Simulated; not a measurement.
# From PBEsol to G0W0: Te2Pt (1T monolayer), part 2 of 2

Aim: the quasiparticle gap of Te2Pt (1T monolayer), starting from PBEsol.

PBEsol, then G0W0 on it, plane waves, PAW. Known limits of the many-body steps: finite bands, screening cutoff and k mesh; no spin-orbit coupling in G0W0; no spin polarisation; screening cutoff under 40 eV in some runs.

So far. Step 3 (The PBEsol band structure): Over mesh and path the gap is 0.612 eV, from k = Γ to k = (0.233, 0.233, 0.000). The least direct gap found is 1.164 eV, at k = (0.200, 0.000, 0.000). On the 6×6×1 mesh alone the same run gives 0.913 eV, so that mesh misses an edge of PBEsol: 0.913 − 0.612 = +0.301 eV. The program's warnings for this run: xc potential rough in thin density.

In doubt: masses and optical values from hybrid runs of this build are listed as unsure (in some of the runs), which bears on the screening that GW takes from such a start.

### Step 4. G0W0 on the 6×6×1 mesh

G0W0 replaces the xc potential by a self-energy built once from the orbitals of the start. Levels are corrected in the window of bands that the input names, at points of the mesh.

This step: G0W0 on PBEsol, plane waves, PAW; PAW set soft_1.

Input file input.yaml:

```yaml
crystal:
  lattice:
    - [3.9298298494, 0.0, 0.0]
    - [-1.9649149247, 3.4033324822, 0.0]
    - [0.0, 0.0, 28.8]
  atoms:
    - { symbol: Pt, position: [0.0, 0.0, 0.5] }
    - { symbol: Te, position: [0.3333333333, 0.6666666667, 0.5483629656] }
    - { symbol: Te, position: [0.6666666667, 0.3333333333, 0.4516370344] }
  periodic: [true, true, false]
kpoints:
  mp_grid: { grid: [6, 6, 1] }
hamiltonian:
  xc: pbesol
  pseudopotentials: { kind: paw, paw: { folder: soft_1 }, xc_functional: pbe }
scf:
  occupations: { method: fixed }
  convergence: { dr2_threshold: 1.0e-10 }
gw:
  n_empty_bands: 458
  ecut_chi: 65.0
  qp_bands: [v2, c2]
  qp_kpoints: band_edges
  screening: { model: contour_deformation }
```

Launch:

```sh
$ dft run input.yaml --threads 4 --pin off --max-ram 17510MiB --backend cpu --events-out ev --progress --plain --runs-dir out
```

Numbers of over 12 decimals in the logs are rounded to 6 here.

Output:

```text
[...]
Crystal: 3 atoms, lattice volume = 385.186 Å³
Basis set: ecut = 420 eV, 7609 PW (Γ)
Bands: 30, of which v1, the nominal top of the filled ones, is band 25 counted from 1 (24 counted from 0)
Symmetry: 12 space group operations
[...]
k-points: 7 of 36
[...]
SCF iter   1: F=—  HF=-26190.065779 eV  |F-HF|=—  |Δ(HF+E_count)|=         —  Δρ=2.66e-2  dr2=2.52e0  ethr=3.10e-3  ⟨swp⟩=6.9  Hψ=1012  notcnv=0  defer=19
[...]
SCF iter  10: F=-26189.513333 eV  HF=-26189.513333 eV  |F-HF|=1.06e-10  |Δ(HF+E_count)|=  9.79e-10  Δρ=1.10e-7  dr2=3.50e-11  ethr=1.00e-12  ⟨swp⟩=21.7  Hψ=1499  notcnv=0
SCF 1 converged in 10 iterations: F = -26189.513333 eV  dr2 = 3.50e-11
[...]
G₀W₀ screening: q 1/7
[... further progress lines ...]
SCF converged after 10 iterations
Free energy (F): -26189.513333 eV
[...]
Internal energy: -26189.513333 eV  (E = F + TS)
E sigma→0 (E₀):  -26189.513333 eV
Fermi energy:    -4.685559 eV
[...]
--- Band table (eV; the first three rows and the last of 7) ---
  k-point 0: bands = [... 21 lower, -6.8088, -5.5427, -4.6856, -4.6856, -2.2400, -2.2400, -0.8389 (-0.8399°), -0.7196, ... 1 higher]
  k-point 1: bands = [... 21 lower, -7.3014, -5.5246, -5.1350, -4.9986, -3.7462, -2.5883, -0.2394, -0.1245, ... 1 higher]
  k-point 2: bands = [... 21 lower, -7.7488, -6.8126, -6.0338, -5.8301, -3.5047, -2.6527, -1.3511, 0.5205, ... 1 higher]
  k-point 6: bands = [... 21 lower, -8.0419, -7.4835, -6.4958, -6.4958, -3.7171, -3.7171, -0.3515, 1.8438, ... 1 higher]
  ° read free of the cell's end (the report's vacuum.weakly_bound_levels)
--- G₀W₀: contour deformation, 7 samples at zero and on the imaginary axis and 1 off it, 36 q-points, 458 empty bands' worth ---
  eigenvalues of the whole cell's RPA ε∞ on this k-mesh (on a slab, of 1 + 4πα/V) = 1.1834, 6.7107, 6.7107; static W/v taken at q = 0 is 0.361156
  gw.qp_kpoints: band_edges: 6 of 7 stored k-points solved, in 1 pass; an edge of the gap read off the rows below is read off those points alone
    valence top: of the k-points left out ik 3 came nearest to being solved in a further pass, in band 25 (counted from 1, as in the quasiparticle table): it holds the edge there only if its correction is more favourable than any solved in that band by at least 1.871 eV; those differ by 0.090 eV
    conduction bottom: of the k-points left out ik 3 came nearest to being solved in a further pass, in band 26 (counted from 1, as in the quasiparticle table): it holds the edge there only if its correction is more favourable than any solved in that band by at least 0.748 eV; those differ by 0.080 eV
    ik  band        ε_KS         Σx   Σc(E_QP)       V_xc       Z   E_QP_lin       E_QP  E_QP is
     0    24     -4.6856   -16.2269     0.7089   -15.4257  0.7034    -4.7782    -4.7778  root
     0    25     -4.6856   -16.2269     0.7089   -15.4257  0.7034    -4.7782    -4.7778  root
     0    26     -2.2400   -15.8971    -2.9935   -19.4128  0.6652    -1.7075    -1.7178  root
     0    27     -2.2400   -15.8971    -2.9935   -19.4128  0.6652    -1.7075    -1.7178  root
     1    24     -5.1350   -14.6184     0.9629   -13.4312  0.6930    -5.3623    -5.3593  root
     1    25     -4.9986   -17.7929     1.1886   -16.4974  0.7014    -5.1060    -5.1054  root
     1    26     -3.7462   -14.9323    -2.4925   -17.9099  0.7050    -3.2459    -3.2611  root
     1    27     -2.5883   -14.8384    -3.0856   -18.4271  0.6670    -2.0735    -2.0852  root
     2    24     -6.0338   -18.8861     1.8710   -16.8695  0.6891    -6.1811    -6.1794  root
     2    25     -5.8301   -17.5649     1.6296   -15.7537  0.6741    -6.0145    -6.0116  root
     2    26     -3.5047   -14.6786    -2.6098   -17.7420  0.6961    -3.0366    -3.0510  root
     2    27     -2.6527   -14.7717    -3.1666   -18.4325  0.6602    -2.1475    -2.1586  root
     4    24     -6.1715   -20.2480     2.0713   -18.0510  0.6836    -6.2986    -6.2972  root
     4    25     -5.1380   -16.8513     1.2733   -15.3960  0.6947    -5.3219    -5.3200  root
     4    26     -3.7725   -13.5968    -2.7069   -16.7488  0.7014    -3.3145    -3.3274  root
     4    27     -3.3509   -14.5842    -2.8194   -17.8905  0.6934    -2.8440    -2.8640  root
     5    24     -6.7076   -19.8480     2.5239   -17.1466  0.6593    -6.8879    -6.8850  root
     5    25     -5.9938   -19.7639     2.1349   -17.4638  0.6781    -6.1593    -6.1590  root
     5    26     -3.7543   -14.0710    -2.6546   -17.1678  0.6988    -3.2992    -3.3120  root
     5    27     -3.0662   -14.6814    -3.1457   -18.3161  0.6726    -2.5591    -2.5771  root
     6    24     -6.4958   -23.5545     3.1209   -20.2973  0.6632    -6.6332    -6.6321  root
     6    25     -6.4958   -23.5545     3.1209   -20.2973  0.6632    -6.6332    -6.6321  root
     6    26     -3.7171   -14.0040    -2.8165   -17.2751  0.6956    -3.2484    -3.2625  root
     6    27     -3.7171   -14.0040    -2.8165   -17.2751  0.6956    -3.2484    -3.2625  root
```

Elapsed: 2.7 min, on 4 threads of Arm Neoverse V1, shared host; peak memory 3.1 GiB.

This step gave:

```yaml
bands_summed: 483
plane_waves_in_the_screening_matrix: 475
q_points_in_the_mesh: 36
g0w0_gap_over_the_corrected_points: 1.450 eV
k_of_the_valence_top: 0, 0, 0
k_of_the_conduction_bottom: 0.1667, 0.1667, 0
starting_gap_on_the_mesh: 0.9130 eV
z_at_the_valence_top: 0.7034
z_at_the_conduction_bottom: 0.7014
least_direct_g0w0_gap_over_the_corrected_points: 1.844 eV
```

Over 6 of 7 irreducible mesh points the G0W0 gap is 1.450 eV, from k = Γ to k = (0.167, 0.167, 0.000). The PBEsol gap of this run on the mesh is 0.913 eV. The two states that bound the G0W0 gap lie that far apart at the start, so the correction of the gap is 1.450 − 0.913 = +0.537 eV.

Labels follow the order of the start: v1 is the top filled band, c1 the lowest empty one; levels that stay degenerate share a row, the window can cut a multiplet, doubted levels are not marked in this list, bands outside the window were not corrected, and the list may be a part of the corrected levels. Levels before and after the correction, in eV, zero at the valence-band top of each column:

|  | conduction bottom | valence top |
| --- | --- | --- |
| Kohn-Sham | 0.91 | 0.00 |
| G0W0 | 1.45 | 0.00 |

|  | level | occupation | energy (eV) |
| --- | --- | --- | --- |
| Kohn-Sham | Γ v2-v1 | 2 | 0.000 |
| Kohn-Sham | Γ c1-c2 | 0 | 2.446 |
| Kohn-Sham | (0.167 0.167 0) v2 | 2 | -1.486 |
| Kohn-Sham | (0.167 0.167 0) v1 | 2 | -0.452 |
| Kohn-Sham | (0.167 0.167 0) c1 | 0 | 0.913 |
| Kohn-Sham | (0.167 0.167 0) c2 | 0 | 1.335 |
| G0W0 | Γ v2-v1 | 2 | 0.000 |
| G0W0 | Γ c1-c2 | 0 | 3.060 |
| G0W0 | (0.167 0.167 0) v2 | 2 | -1.519 |
| G0W0 | (0.167 0.167 0) v1 | 2 | -0.542 |
| G0W0 | (0.167 0.167 0) c1 | 0 | 1.450 |
| G0W0 | (0.167 0.167 0) c2 | 0 | 1.914 |

The parts of the quasiparticle energy for the two states that bound the G0W0 gap, in eV on the run's own scale (QP = start + Σx + Σc − Vxc, with Σc at the quasiparticle energy):

| edge | k | band | start | Σx | Σc | Vxc | Z | QP |
| --- | --- | --- | --- | --- | --- | --- | --- | --- |
| valence top | Γ | 24 | −4.686 | −16.227 | 0.709 | −15.426 | 0.703 | −4.778 |
| conduction bottom | (0.167, 0.167, 0.000) | 26 | −3.772 | −13.597 | −2.707 | −16.749 | 0.701 | −3.327 |

### Step 5. Spin-orbit coupling in PBEsol

This run has two-component orbitals with spin-orbit coupling.

This step: DFT, PBEsol with spin-orbit coupling, plane waves, PAW; PAW set soft_1.

Input file input.yaml:

```yaml
crystal:
  lattice:
    - [3.9298298494, 0.0, 0.0]
    - [-1.9649149247, 3.4033324822, 0.0]
    - [0.0, 0.0, 28.8]
  atoms:
    - { symbol: Pt, position: [0.0, 0.0, 0.5] }
    - { symbol: Te, position: [0.3333333333, 0.6666666667, 0.5483629656] }
    - { symbol: Te, position: [0.6666666667, 0.3333333333, 0.4516370344] }
  periodic: [true, true, false]
kpoints:
  mp_grid: { grid: [6, 6, 1] }
  band_path:
    path:
      - [0.0, 0.0, 0.0]
      - [0.5, 0.0, 0.0]
      - [0.3333333333, 0.3333333333, 0.0]
      - [0.2333333333, 0.2333333333, 0.0]
      - [0.2, 0.0, 0.0]
    npoints: 1
hamiltonian:
  xc: pbesol
  pseudopotentials: { kind: paw_fr, paw: { folder: soft_1 }, xc_functional: pbe }
scf:
  occupations: { method: fermi_dirac, width: 0.02 }
  n_extra_bands: 10
magnetization:
  noncollinear: true
  spin_orbit: true
output:
  eigenvalues: true
  forces: true
  stress: true
  write_density: true
  write_potential: true
  elf: true
  volumetric_format: npy
```

Output:

```text
[...]
non-collinear run that drives no moment, with spin-orbit: no starting moment large enough to seed its density (crystal.atoms[].spin), no starting occupations that ask for one, no magnetisation constraint and no magnetic field, so the semilocal B_xc is pinned to zero
Crystal: 3 atoms, lattice volume = 385.186 Å³
Basis set: ecut = 420 eV, 7609 PW (Γ), exchange–correlation on 54×54×400 points (8 copies of the dense FFT grid, shifted against one another)
Bands: 60, of which v1, the nominal top of the filled ones, is band 50 counted from 1 (49 counted from 0)
Symmetry: 12 space group operations + 12 with time reversal
[...]
k-points: 7 of 36
Projection manifold: j_resolved (fully-relativistic pseudo-atomic orbitals)
[...]
SCF iter   1: F=—  HF=-26229.396152 eV  |F-HF|=—  |Δ(HF+E_count)|=         —  Δρ=2.81e-2  dr2=2.98e0  dr2_m=0.00e0 (ungated)  ethr=3.10e-3  |M|=0.00e0 ∫|m|=0.00e0 μB  |m|>n=0.0e0 m-floor=0.0e0 τ_xc=0.0e0  β_m=0.30  ⟨swp⟩=17.3  Hψ=1500  notcnv=0
[...]
spin=Noncollinear: Resta preconditioning applied to the charge; magnetization (m_x, m_y, m_z) channels mix plain (no charge-response kernel on spin).
SCF iter   2: F=—  HF=-26228.872115 eV  |F-HF|=—  |Δ(HF+E_count)|=   5.24e-1  Δρ=1.08e-2  dr2=4.44e-1  dr2_m=0.00e0 (ungated)  ethr=3.10e-3  |M|=0.00e0 ∫|m|=0.00e0 μB  |m|>n=0.0e0 m-floor=0.0e0 τ_xc=0.0e0  β_m=0.31  ⟨swp⟩=3.6  Hψ=419  notcnv=0  defer=30
[...]
SCF iter   8: F=-26228.759385 eV  HF=-26228.759385 eV  |F-HF|=2.47e-8  |Δ(HF+E_count)|=   5.71e-7  Δρ=3.51e-6  dr2=2.37e-8  dr2_m=0.00e0 (ungated)  ethr=2.00e-10  |M|=0.00e0 ∫|m|=0.00e0 μB  |m|>n=0.0e0 m-floor=0.0e0 τ_xc=0.0e0  ⟨swp⟩=32.9  Hψ=2444  notcnv=0
SCF 1 converged in 8 iterations: F = -26228.759385 eV  dr2 = 2.37e-8
[...]
SCF converged after 8 iterations
Magnetization: |M| = 0.0000 μB,  M = (+0.0000, +0.0000, +0.0000) μB
Absolute magnetization: 0.0000 μB (∫|m|)
  site 0: m = (+0.0000, +0.0000, +0.0000) μB, |m| = 0.0000 μB  (R = 1.10 Å)
  site 1: m = (+0.0000, +0.0000, +0.0000) μB, |m| = 0.0000 μB  (R = 1.10 Å)
  site 2: m = (+0.0000, +0.0000, +0.0000) μB, |m| = 0.0000 μB  (R = 1.10 Å)
Free energy (F): -26228.759385 eV
[...]
Internal energy: -26228.759384 eV  (E = F + TS)
E sigma→0 (E₀):  -26228.759385 eV
Entropy (-TS):   -0.000000 eV (-0.000 meV/atom)
Fermi energy:    -4.050247 eV
[...]
--- Forces (eV/Å), atoms counted from 1 ---
  atom   1  Pt     0.00000000     0.00000000     0.00000000
  atom   2  Te    -0.00000000    -0.00000000     0.05897392
  atom   3  Te     0.00000000     0.00000000    -0.05897392
  max |Σ_I F_I| component: 5.78e-28 eV/Å
--- 2D stress c σ (N/m, compression-positive) ---
        1.160530      -0.000000       0.000000
       -0.000000       1.160530       0.000000
        0.000000       0.000000       0.000000
  P = ½ c Tr σ = 1.1605 N/m
--- Band table (eV; the first three rows and the last of 7) ---
  k-point 0: bands = [... 46 lower, -4.8547, -4.8547, -4.2737, -4.2737, -2.3842, -2.3842, -2.1035, -2.1035, ... 6 higher]
  k-point 1: bands = [... 46 lower, -5.1426, -5.1426, -4.7623, -4.7623, -3.7279, -3.7279, -2.5930, -2.5930, ... 6 higher]
  k-point 2: bands = [... 46 lower, -6.2714, -6.2714, -5.5807, -5.5807, -3.5041, -3.5041, -2.6447, -2.6447, ... 6 higher]
  k-point 6: bands = [... 46 lower, -6.4665, -6.4665, -6.3901, -6.3901, -3.7458, -3.7458, -3.6768, -3.6768, ... 6 higher]
  ° read free of the cell's end (the report's vacuum.weakly_bound_levels)
```

Wall time 18 s (4 threads); peak memory 1.5 GiB.

Numbers from this step:

| Quantity | Value |
| --- | --- |
| gap | 0.2093 eV |
| valence top at | Γ |
| conduction bottom at | k = (0.233, 0.233, 0.000) |
| least direct gap | 0.9045 eV |
| cell height | 28.80 Å |
| thickness between outer atoms | 2.786 Å |
| ionisation potential (top face) | 4.274 eV |
| electron affinity (top face) | 4.064 eV |

Over mesh and listed points the gap is 0.209 eV, from k = Γ to k = (0.233, 0.233, 0.000). The least direct gap found is 0.904 eV, at k = (0.200, 0.000, 0.000). PBEsol+SOC against PBEsol: 0.209 − 0.612 = −0.403 eV, with the same mesh, set of files (read in its fully relativistic form for the spin-orbit run) and cutoff, and both edges at the same k points. The spin-orbit run sees mesh and listed points alone, so its gap is an upper bound: the coupling can move an edge off these points, and the change over the zone, its sign included where it is small, is not known.

### Step 6. Side by side

Each gap is the least one over the points named; times are wall times on shared hosts, not benchmarks. A G0W0 time includes the run's own self-consistent start. Runs with listed points see these and the mesh alone, so an edge that moves elsewhere is missed. Rows marked * are further runs, not shown as steps, whose inputs differ from the G0W0 step on the same start in the columns given; solver thresholds can differ too.

| level | mesh | files, cutoff | bands summed, screening | points | gap (eV) | valence top | conduction bottom | least direct gap (eV) | time |
| --- | --- | --- | --- | --- | --- | --- | --- | --- | --- |
| PBEsol | 6×6×1 | soft_1 PAW, 420 eV | - | mesh and path | 0.612 | Γ | (0.233, 0.233, 0.000) | 1.164 | 3.9 s |
| PBEsol+SOC | 6×6×1 | soft_1 PAW, 420 eV | - | mesh and listed points | 0.209 | Γ | (0.233, 0.233, 0.000) | 0.904 | 18 s |
| G0W0@PBEsol* | 6×6×1 | soft_1 PAW, 420 eV | 213, 36 eV | 6 of 7 irreducible mesh points | 1.328 | Γ | (0.167, 0.167, 0.000) | 1.755 | 41 s |
| G0W0@PBEsol | 6×6×1 | soft_1 PAW, 420 eV | 483, 65 eV | 6 of 7 irreducible mesh points | 1.450 | Γ | (0.167, 0.167, 0.000) | 1.844 | 2.7 min |

### Step 7. Summary of results

```
PBEsol gap over mesh and path                       : 0.612 eV, from k = Γ to k = (0.233, 0.233, 0.000)
G0W0@PBEsol gap over 6 of 7 irreducible mesh points : 1.450 eV, from k = Γ to k = (0.167, 0.167, 0.000)
PBEsol+SOC gap over mesh and listed points          : 0.209 eV
GW settings                                         : 6×6×1 mesh, 458 empty bands, screening to 65 eV, PAW set soft_1 files
known limits                                        : finite bands, screening cutoff and k mesh; no spin-orbit coupling in G0W0; no spin polarisation; screening cutoff under 40 eV in some runs
```

Over 6 of 7 irreducible mesh points the G0W0 gap is 1.450 eV, from k = Γ to k = (0.167, 0.167, 0.000). The PBEsol gap of this run on the mesh is 0.913 eV. The two states that bound the G0W0 gap lie that far apart at the start, so the correction of the gap is 1.450 − 0.913 = +0.537 eV. The valence state moves by −4.778 − (−4.686) = −0.092 eV and the conduction state by −3.327 − (−3.772) = +0.445 eV, on the run's own scale; with 213 bands the edge states move by +0.254 and +0.669 eV, so the split between the edges depends on the bands and cutoff. Over mesh and path, PBEsol puts the conduction bottom at k = (0.233, 0.233, 0.000), where no G0W0 correction was computed. The G0W0 gap over the whole zone is therefore not known from this run; at its settings it can only be equal to or under the 1.450 eV found, and no correction is carried over from another point. For the start itself the gap is 0.612 eV over mesh and path and 0.913 eV on the mesh of the G0W0 run. From 213 bands and 36 eV to 483 bands and 65 eV the gap moves by 1.450 − 1.328 = +0.122 eV; bands and screening cutoff rise together, so their parts are not told apart. Two runs can't test a law of convergence, so the limit is not known. G0W0 on other starts in this series, not shown as steps and not all at these settings: 1.705 eV on HSE06 (6×6×1, soft_1 PAW, 238 bands, 39 eV). PBEsol+SOC against PBEsol: 0.209 − 0.612 = −0.403 eV, with the same mesh, set of files (read in its fully relativistic form for the spin-orbit run) and cutoff, and both edges at the same k points. The spin-orbit run sees mesh and listed points alone, so its gap is an upper bound: the coupling can move an edge off these points, and the change over the zone, its sign included where it is small, is not known. What spin-orbit coupling does to the G0W0 levels was not computed, so no sum with the G0W0 gap is formed. The G0W0 runs are scalar-relativistic. The runs have no spin polarisation, and the cell holds Pt; whether a magnetic state lies lower is not shown here. Where d states form a band edge, one-shot GW is known to depend on its start; the orbital character of the edges was not analysed here. No pair of G0W0 runs that differ in the mesh alone is shown (6×6×1 is a supercell whose nearest images lie 24 Å apart), so the error from the mesh is not known here. G0W0 is shown with one set of atomic data (soft_1 PAW), so the error from the files is not known here. A screening cutoff under 40 eV is crude: G0W0@PBEsol with 213 bands at 36 eV.

[Paths, hosts, dates, memory and timing lines, banners, echoed tables and standing remarks are left out of the program output.]

[Logs are printed without paths, hosts, clocks, repeated set-up lines and the standing remarks that a program may print on its own settings, such as how far it seeks lower states.]

[Runs of the session that timed out or met a known fault of the program may be left out.]

[Cells called generated may have been cut or substituted from an entry of the Crystallography Open Database or the Materials Project.]

[Hosts, paths, dates, database ids (printed as entryN), source tags and the programs' standing remarks are cut or masked in the printed files.]
